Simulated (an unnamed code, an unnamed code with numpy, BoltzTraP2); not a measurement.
# Strain and the band edges of BeH2 (invented, CdI2 type), part 2 of 2

What does a small strain do to the gap and valleys of BeH2 (invented, CdI2 type)? The cell was relaxed beforehand at this level; its volume lies 36.5 % under that of the starting entry.

unnamed code; DFT PBEsol, scalar-relativistic, plane waves, PAW.

So far. Step 5 (Strained cell: uniform, -0.5 %): The pressure is 0.82 GPa.

## 9. Strained cell: along z, -0.5 %

The cell differs from the one that the last finished run ended in (c 4.123 → 4.082 Å).

Input file input.yaml:

```yaml
crystal:
  lattice:
    - [2.3101472029, 2.549e-07, 0.0]
    - [-1.1550738222, 2.0006460368, 0.0]
    - [0.0, 0.0, 4.0816546696]
  atoms:
    - { symbol: Be, position: [0.0, 0.0, 0.0] }
    - { symbol: H, position: [0.3333333333, 0.6666666667, 0.2150686024] }
    - { symbol: H, position: [0.6666666667, 0.3333333333, 0.7849313976] }
kpoints:
  mp_grid: { grid: [9, 9, 4] }
hamiltonian:
  xc: pbesol
scf:
  occupations: { method: gaussian, width: 0.01 }
  n_extra_bands: 6
output:
  forces: true
  stress: true
  eigenvalues: true
  eigenstates:
    kpoints:
      - [-0.436096359, 0.436096359, 0.339033413]
      - [0.0, -0.436096359, 0.339033413]
      - [-0.436096359, 0.0, -0.339033413]
      - [-0.487302075, 0.244040197, 0.000659609]
      - [-0.243261878, -0.244040197, 0.000659609]
      - [-0.487302075, 0.243261878, -0.000659609]
      - [-0.243261878, 0.487302075, -0.000659609]
      - [-0.244040197, -0.243261878, -0.000659609]
      - [0.244040197, -0.487302075, -0.000659609]
  write_potential: true
  volumetric_format: npy
relax:
  adjacent_minimum: "off"
  f_tol: 0.002
  max_steps: 30
```

Command:

```
$ dft run input.yaml --threads 2 --pin off --max-ram 5120MiB --backend cpu --events-out ev --progress --plain --runs-dir out
```

It took 0.93 s on 2 threads of Arm Neoverse V2, shared host; peak memory 0.25 GiB.

From the run's Fermi level; bands 1 to 2 are filled. Levels at the listed points:

```
     k1       k2        k3  band 1 (eV)  band 2 (eV)  band 3 (eV)  band 4 (eV)  band 5 (eV)
-0.4361   0.4361     0.339       -6.811       -2.237        1.833         5.37         10.9
      0  -0.4361     0.339       -6.811       -2.237        1.833         5.37         10.9
-0.4361        0    -0.339       -6.811       -2.237        1.833         5.37         10.9
-0.4873    0.244   7.00e-4       -6.981       -1.854        3.868        5.611        8.621
-0.2433   -0.244   7.00e-4       -6.981       -1.854        3.868        5.611        8.621
-0.4873   0.2433  -7.00e-4       -6.981       -1.854        3.868        5.611        8.621
-0.2433   0.4873  -7.00e-4       -6.981       -1.854        3.868        5.611        8.621
 -0.244  -0.2433  -7.00e-4       -6.981       -1.854        3.868        5.611        8.621
  0.244  -0.4873  -7.00e-4       -6.981       -1.854        3.868        5.611        8.621
```

## 10. Deformation potentials

Levels of different cells share no zero. Differences between bands need none; single edges are taken against the potential at the nuclei.

This step: DFT PBEsol, scalar-relativistic, plane waves, PAW (unnamed code with numpy post-processing).

Numbers from this step:

- conduction volume potential: -0.1 eV, from the electrostatic potential at the nuclei
- valence volume potential: -0.96 eV, from the electrostatic potential at the nuclei
- longitudinal constants: 203.5, 203.5, 18.4 GPa, along x, y and z of the run's Cartesian frame, ions relaxed
- modulus for uniform scaling (Voigt): 53.5 GPa
- bulk modulus: 15.5 GPa
- volume deformation potential of the gap: 0.86 eV, dE_gap/dlnV
- pressure coefficient of the gap: -269.3 meV/GPa

Central differences at +-0.005; hydro per unit volume strain; mean over a degenerate set; potential at the nuclei: smooth potential under a Gaussian of 0.2 Å, mean over atoms; neither reference gives absolute potentials. Deformation, by row:

```
strain        band           point  kx (Å⁻¹)  ky (Å⁻¹)  kz (Å⁻¹)  dE/d(strain), from the electrostatic potential at the nuclei (eV)  the same from the deepest semicore band (eV)  lowest branch less the mean (eV)  highest branch less the mean (eV)
 hydro  conduction  (0,0.44,-0.34)    -1.186     0.685     0.519                                                               -0.1                                             -                                 -                                  -
 hydro     valence        Γ-K 0.73    -1.325     0.001     0.001                                                              -0.96                                             -                                 -                                  -
    xx  conduction  (0,0.44,-0.34)    -1.186     0.685     0.519                                                             -5.935                                             -                                 -                                  -
    xx  conduction  (0,0.44,-0.34)         0     -1.37     0.519                                                              6.616                                             -                                 -                                  -
    xx     valence        Γ-K 0.73    -1.325     0.001     0.001                                                             -4.397                                             -                                 -                                  -
    xx     valence        Γ-K 0.73    -0.662    -1.148     0.001                                                              1.627                                             -                                 -                                  -
    xx     valence        Γ-K 0.73    -0.664    -1.147    -0.001                                                              1.594                                             -                                 -                                  -
    zz  conduction  (0,0.44,-0.34)    -1.186     0.685     0.519                                                              3.111                                             -                                 -                                  -
    zz     valence        Γ-K 0.73    -1.325     0.001     0.001                                                              -1.97                                             -                                 -                                  -
```

One per cent more volume, by uniform scaling, moves the gap of 3.71 eV by +9 meV.

## 11. Outcome

| Quantity | Value |
| --- | --- |
| conduction volume potential | -0.1 eV, from the electrostatic potential at the nuclei |
| valence volume potential | -0.96 eV, from the electrostatic potential at the nuclei |
| longitudinal constants | 203.5, 203.5, 18.4 GPa, along x, y and z of the run's Cartesian frame, ions relaxed |
| modulus for uniform scaling (Voigt) | 53.5 GPa |
| bulk modulus | 15.5 GPa |
| volume deformation potential of the gap | 0.86 eV, dE_gap/dlnV |
| pressure coefficient of the gap | -269.3 meV/GPa |

**Reading.** The gap changes by 0.86 eV per unit of uniform volume strain, and by -269 meV per GPa of hydrostatic pressure. Uniform shrinking of the cell narrows the gap. Pressure strains the axes unevenly, the soft one most, so the pressure coefficient follows from the strain along each axis and is not the volume potential over the bulk modulus. Differences between bands need no reference. Shifts of a single edge depend on the reference, and the one used here is not absolute. The structure was built on a prototype and is not known to exist; its stability against other structures was not tested. Below cubic symmetry pressure strains the axes unequally, so the pressure coefficient is built from the potentials along the axes and differs from −a/B.

[Launcher and loader lines and one remark on files are left out of these logs.]

[Logs are printed without paths, hosts, clocks, repeated set-up lines and the standing remarks that a program may print on its own settings, such as how far it seeks lower states.]

[Hosts, paths, dates, database ids (printed as entryN), source tags and the programs' standing remarks are cut or masked in the printed files.]
